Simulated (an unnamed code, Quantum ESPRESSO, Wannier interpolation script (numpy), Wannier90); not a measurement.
# Spin Hall response of 1T NiTe2 monolayer

Aim: the intrinsic spin Hall conductivity of 1T NiTe2 monolayer and its change with filling.

Calculated with the unnamed code; PBE, plane waves, spinors with spin–orbit coupling; Wannier interpolation.

## Step 1: The structure

The cell holds 3 atoms: 1 Ni and 2 Te. Cell: a = 3.595 Å, b = 3.595 Å, c = 16.020 Å, α = 90.0°, β = 90.0°, γ = 120.0°. own sheet built from covalent radii, 13 A of vacuum; start for a relaxation. Vacuum lies along c.

 

## Step 2: Coarse relaxation

The built sheet is only a guess, so atoms and in-plane cell are relaxed first, cheaply: no spin–orbit coupling and a coarse mesh. The height of the cell is held.

input.yaml

```yaml
crystal:
  lattice:
    - [3.59464, 0.0, 0.0]
    - [-1.79732, 3.11305, 0.0]
    - [0.0, 0.0, 16.02]
  atoms:
    - { symbol: Ni, position: [0.0, 0.0, 0.5] }
    - { symbol: Te, position: [0.33333333, 0.66666667, 0.59436716] }
    - { symbol: Te, position: [0.66666667, 0.33333333, 0.40563284] }
kpoints:
  mp_grid: { grid: [6, 6, 1] }
scf:
  occupations: { method: fermi_dirac, width: 0.05 }
  max_iter: 100
  lower_state_search: "off"
hamiltonian:
  xc: pbe
  pseudopotentials: { kind: paw, paw: { folder: soft_1 } }
relax:
  adjacent_minimum: "off"
  f_tol: 0.05
  max_steps: 40
  cell: { fix: [c, alpha, beta] }
```

The run is started by

```sh
$ dft run input.yaml --threads 4 --pin off --max-ram 10240MiB --backend cpu --events-out ev --progress --plain --runs-dir out
```

Numbers of over 12 decimals in the logs are rounded to 6 here.

Log:

```text
Engine: dft, x86_64-unknown-linux-gnu
Pseudopotentials: kind: paw
Pseudopotential: Ni, paw, valence charge 18, recommended cutoff 420 eV (normal), soft_1/Ni.paw
Pseudopotential: Te, paw, valence charge 16, recommended cutoff 420 eV (normal), soft_1/Te.paw
Functional definition: PBE
  parameter kappa = 0.804
  parameter beta = 0.066725
  exchange = pbe_x(kappa = kappa, mu = beta*pi^2/3)
[...]
F+E_penalty+E_count = -19800.24560412 eV   max|allowed force component| = 1.687e-2 eV/Å   (the final SCF, on the basis selected at the relaxed cell)
  cell:  # Å, volume = 200.4454 Å³
    - [3.801031, 0.0, 0]
    - [-1.900516, 3.291790, 0]
    - [0, 0, 16.02]
  atoms:
    - { symbol: Ni, position: [0, 0, 0.5] }
    - { symbol: Te, position: [0.333333, 0.666667, 0.584346] }
    - { symbol: Te, position: [0.666667, 0.333333, 0.415654] }
[key lines of the parts left out:]
SCF converged after 9 iterations
Free energy (F): -19800.245604 eV
Fermi energy:    1.380534 eV
P = ⅓ Tr σ = 0.0156 GPa (0.156 kbar)
```

Elapsed: 11 s, on 4 threads of Intel Xeon Platinum 8259CL at 2.50GHz (Skylake/Cascade Lake), shared host; peak memory 0.55 GiB; 28 s of CPU time.

Step by step:

```
step  energy less that of the first step (eV)  largest force component (eV/Å)  pressure (GPa)  volume (Å³)
   1                                   0.0000                          0.0089            0.65       179.27
   2                                  -0.0275                          0.0889            0.11       188.29
   3                                  -0.0809                          0.0635            0.26       198.14
   4                                  -0.0757                          0.0909           -0.10       204.25
   5                                  -0.0817                          0.0880           -0.18       200.57
   6                                  -0.0825                          0.0181            0.00       200.45
  7*                                  -0.0852                          0.0169            0.02       200.45
```

Relaxation steps marked * repeat the geometry before them on a plane-wave basis chosen anew for their cell, so energy and pressure can jump there. Relaxation step 4 was tried and not accepted.

Forces are held to the 12 operations that the run works with; a distortion that breaks them can't arise in this run.

```
cell as run  before  after  change
      a (Å)   3.595  3.801  +5.7 %
      b (Å)   3.595  3.801  +5.7 %
```

The atoms that moved most (Å, along periodic axes as changes of fractional coordinates times the final cell, across vacuum about the mean position):

| atom | dx | dy | dz | length |
| --- | --- | --- | --- | --- |
| Te2 | 0.000 | 0.000 | -0.161 | 0.161 |
| Te3 | 0.000 | 0.000 | 0.161 | 0.161 |

The relaxed structure:

```cif
data_structure
_symmetry_space_group_name_H-M 'P 1'
_symmetry_Int_Tables_number 1
_cell_length_a 3.8010
_cell_length_b 3.8010
_cell_length_c 16.0200
_cell_angle_alpha 90.000
_cell_angle_beta 90.000
_cell_angle_gamma 120.000
_cell_volume 200.45
loop_
_atom_site_label
_atom_site_type_symbol
_atom_site_fract_x
_atom_site_fract_y
_atom_site_fract_z
_atom_site_occupancy
Ni1 Ni 0.00000 0.00000 0.50000 1
Te2 Te 0.33333 0.66667 0.58435 1
Te3 Te 0.66667 0.33333 0.41565 1
```

## Step 3: Relaxation

A finer mesh and a tighter force limit carry the relaxation on; a new start also renews the basis for the changed cell.

input.yaml, the sections that differ from step 2:

```yaml
crystal:
  lattice:
    - [3.8010314702, 0.0, 0.0]
    - [-1.9005157351, 3.2917898138, 0.0]
    - [0.0, 0.0, 16.02]
  atoms:
    - { symbol: Ni, position: [0.0, 0.0, 0.5] }
    - { symbol: Te, position: [0.3333333333, 0.6666666667, 0.5843464407] }
    - { symbol: Te, position: [0.6666666667, 0.3333333333, 0.4156535593] }
kpoints:
  mp_grid: { grid: [7, 7, 1] }
relax:
  adjacent_minimum: "off"
  f_tol: 0.01
  max_steps: 60
  cell: { fix: [c, alpha, beta] }
# scf, hamiltonian: as in step 2
```

Log:

```text
[...]
Crystal: 3 atoms, lattice volume = 200.445 Å³
Basis set: ecut = 420 eV, 3929 PW (Γ), exchange–correlation on 54×54×216 points (8 copies of the dense FFT grid, shifted against one another)
Bands: 30, of which v1, the nominal top of the filled ones, is band 25 counted from 1 (24 counted from 0)
Symmetry: 12 space group operations
[...]
k-points: 8 of 49
[...]
-0.000000      -0.000000      -0.000484
  P = ⅓ Tr σ = 0.0011 GPa (0.011 kbar)
--- Relaxed structure (3 steps of the walk, 2 accepted, 1 SCFs on fresh bases) ---
[...]
cell:  # Å, volume = 200.6098 Å³
    - [3.802590, 0.0, 0]
    - [-1.901295, 3.293140, 0]
    - [0, 0, 16.02]
  atoms:
    - { symbol: Ni, position: [0, 0, 0.5] }
    - { symbol: Te, position: [0.333333, 0.666667, 0.584120] }
    - { symbol: Te, position: [0.666667, 0.333333, 0.415880] }
[key lines of the parts left out:]
SCF converged after 7 iterations
Free energy (F): -19800.287367 eV
Fermi energy:    1.271537 eV
```

The job ended after 5.5 s (4 threads; peak memory 0.56 GiB).

Little changed from the start: no atom moved by 0.005 Å and no cell edge by 0.1 %.

## Step 4: The state with spin–orbit coupling

Without spin–orbit coupling the spin Hall conductivity of a non-magnetic crystal vanishes, so the run uses two-component states. It also sets the energy scale for the windows of the Wannier step. A path through the zone is solved too, as a test for the model.

input.yaml

```yaml
crystal:
  lattice:
    - [3.8025900795, 0.0, 0.0]
    - [-1.9012950397, 3.293139609, 0.0]
    - [0.0, 0.0, 16.02]
  atoms:
    - { symbol: Ni, position: [0.0, 0.0, 0.5] }
    - { symbol: Te, position: [0.3333333333, 0.6666666667, 0.5841197774] }
    - { symbol: Te, position: [0.6666666667, 0.3333333333, 0.4158802226] }
kpoints:
  mp_grid: { grid: [6, 6, 1] }
  band_path:
    path:
      - [0.0, 0.0, 0.0]
      - [0.5, 0.0, 0.0]
      - [0.3333333333, 0.3333333333, 0.0]
      - [0.0, 0.0, 0.0]
    npoints: 15
scf:
  occupations: { method: fermi_dirac, width: 0.05 }
  n_extra_bands: 8
  max_iter: 120
  lower_state_search: "off"
hamiltonian:
  xc: pbe
  pseudopotentials: { kind: paw_fr, paw: { folder: soft_1 } }
magnetization:
  noncollinear: true
  spin_orbit: true
output:
  write_bands: true
  eigenvalues: true
checkpoint:
  write: ck
```

Log:

```text
[...]
non-collinear run that drives no moment, with spin-orbit: no starting moment large enough to seed its density (crystal.atoms[].spin), no starting occupations that ask for one, no magnetisation constraint and no magnetic field, so the semilocal B_xc is pinned to zero
Crystal: 3 atoms, lattice volume = 200.610 Å³
Basis set: ecut = 420 eV, 3929 PW (Γ)
Bands: 58, of which v1, the nominal top of the filled ones, is band 50 counted from 1 (49 counted from 0)
Symmetry: 12 space group operations + 12 with time reversal
[...]
k-points: 7 of 36
Projection manifold: j_resolved (fully-relativistic pseudo-atomic orbitals)
[...]
SCF iter   1: F=—  HF=-19808.024557 eV  |F-HF|=—  |Δ(HF+E_count)|=         —  Δρ=8.34e-2  dr2=1.62e1  dr2_m=0.00e0 (ungated)  ethr=3.10e-3  |M|=0.00e0 ∫|m|=0.00e0 μB  |m|>n=0.0e0 m-floor=0.0e0 τ_xc=0.0e0  β_m=1.00  ⟨swp⟩=14.0  Hψ=1212  notcnv=0
[...]
spin=Noncollinear: LDOS preconditioning applied to the charge; magnetization (m_x, m_y, m_z) channels mix plain (no charge-response kernel on spin).
SCF iter   2: F=—  HF=-19806.015282 eV  |F-HF|=—  |Δ(HF+E_count)|=    2.01e0  Δρ=3.36e-2  dr2=2.70e0  dr2_m=0.00e0 (ungated)  ethr=3.10e-3  |M|=0.00e0 ∫|m|=0.00e0 μB  |m|>n=0.0e0 m-floor=0.0e0 τ_xc=0.0e0  β_m=1.00  ⟨swp⟩=3.7  Hψ=341  notcnv=0  defer=4
[...]
SCF iter  11: F=-19806.015003 eV  HF=-19806.015003 eV  |F-HF|=2.40e-10  |Δ(HF+E_count)|=  6.91e-10  Δρ=1.71e-6  dr2=3.37e-9  dr2_m=0.00e0 (ungated)  ethr=2.00e-10  |M|=0.00e0 ∫|m|=0.00e0 μB  |m|>n=0.0e0 m-floor=0.0e0 τ_xc=0.0e0  ⟨swp⟩=2.4  Hψ=402  notcnv=0
SCF 1 converged in 11 iterations: F = -19806.015003 eV  dr2 = 3.37e-9
[...]
NSCF: frozen V_eff on 46 k-points
SCF converged after 11 iterations
Magnetization: |M| = 0.0000 μB,  M = (+0.0000, +0.0000, +0.0000) μB
Absolute magnetization: 0.0000 μB (∫|m|)
  site 0: m = (+0.0000, +0.0000, +0.0000) μB, |m| = 0.0000 μB  (R = 1.06 Å)
  site 1: m = (+0.0000, +0.0000, +0.0000) μB, |m| = 0.0000 μB  (R = 1.06 Å)
  site 2: m = (+0.0000, +0.0000, +0.0000) μB, |m| = 0.0000 μB  (R = 1.06 Å)
Free energy (F): -19806.015003 eV
[...]
Internal energy: -19805.996813 eV  (E = F + TS)
E sigma→0 (E₀):  -19806.005908 eV
Entropy (-TS):   -0.018190 eV (-6.063 meV/atom)
Fermi energy:    1.378229 eV
[...]
--- Band table (eV; the first three rows and the last of 7) ---
  k-point 0: bands = [... 46 lower, 1.4043, 1.4043, 1.9351, 1.9351, 2.5133, 2.5133, 3.0033, 3.0033, ... 4 higher]
  k-point 1: bands = [... 46 lower, 0.7121, 0.7121, 1.1181, 1.1181, 1.6286, 1.6286, 2.7472, 2.7472, ... 4 higher]
  k-point 2: bands = [... 46 lower, -0.2675, -0.2675, 0.1260, 0.1260, 1.7451, 1.7451, 2.6322, 2.6322, ... 4 higher]
  k-point 6: bands = [... 46 lower, -0.4977, -0.4977, -0.4328, -0.4328, 1.5097, 1.5097, 1.6351, 1.6351, ... 4 higher]
```

Wall time 19 s (4 threads); peak memory 1.2 GiB; 72 s of CPU time.

The column dr2 measures how far the density is from self-consistency, as an energy; F and HF (Harris–Foulkes) agree once it is small.

This step gave:

| Item | Value |
| --- | --- |
| Fermi energy | 1.378 eV |

The run, held to time reversal, converged; its Fermi energy lies at 1.38 eV on this program's zero.

## Step 5: Topological invariants

The run restarts from the converged density, follows the filled states over planes of the zone, and reads parities where the symmetry of the state allows it.

input.yaml, the sections that differ from step 4:

```yaml
kpoints:
  mp_grid: { grid: [6, 6, 1] }
checkpoint:
  read: ck
output:
  topological_invariants: true
# crystal, scf, hamiltonian, magnetization: as in step 4
```

Log:

```text
[...]
Crystal: 3 atoms, lattice volume = 200.610 Å³
Basis set: ecut = 420 eV, 3929 PW (Γ)
Bands: 58, of which v1, the nominal top of the filled ones, is band 50 counted from 1 (49 counted from 0)
Symmetry: 12 space group operations + 12 with time reversal
[...]
k-points: 7 of 36
[...]
--- Topological invariants of the lowest 50 bands, as many as the electrons (of this functional, at the state reached) ---
  two sampled axes: the sheet's index is ν = 0
  bands 50 and 51 are separated throughout the plane, as estimated from the states at the SCF's k-points
  smallest direct gap kept (no minimum is searched for): 0.4246 eV, known to 1.1e-3 eV, at k = (0.2083, 0.7917, 0.0000) in reciprocal vectors
  plane       ν
  k3 = 0      0
[key lines of the parts left out:]
Converged-ψ floor refinement (derivative, response, wavefunction or occupation consumer): ⟨swp⟩=7.7  Hψ=1736  notcnv=0
SCF converged after 3 iterations
Magnetization: |M| = 0.0000 μB,  M = (+0.0000, +0.0000, +0.0000) μB
Free energy (F): -19806.015003 eV
Fermi energy:    1.378200 eV
```

The job ended after 19 s (4 threads; peak memory 1.2 GiB).

Planes of the zone:

```
normal   place  result
    b3  centre   ν = 0
```

Odd-parity filled bands at the time-reversal-invariant points:

```csv
k,odd bands
"(0.0, 0.0, 0.0)",24
"(0.0, 0.5, 0.0)",24
"(0.5, 0.0, 0.0)",24
"(0.5, 0.5, 0.0)",24
```

The Z₂ index is 0: no edge states are protected by time reversal. But these bands overlap the next ones in energy by 0.45 eV, so the system conducts: the index belongs to the lowest 50 bands, and no quantised response follows.

(Part 1 of 2 ends here.)

[Logs and program files are shortened in this print: banners, set-up blocks, solver, clock and traceback lines can be left out without a mark of their own.]

[Logs are printed without paths, hosts, clocks, repeated set-up lines and the standing remarks that a program may print on its own settings, such as how far it seeks lower states.]

[Hosts, paths, dates, database ids (printed as entryN), source tags and the programs' standing remarks are cut or masked in the printed files.]

[Where a cell is said to come from a database of computed structures, the database is the Materials Project.]

[Lattice constants of own cells that a recipe calls measured were typed without a cited source.]

[This study's Quantum ESPRESSO runs used version 7.5.]
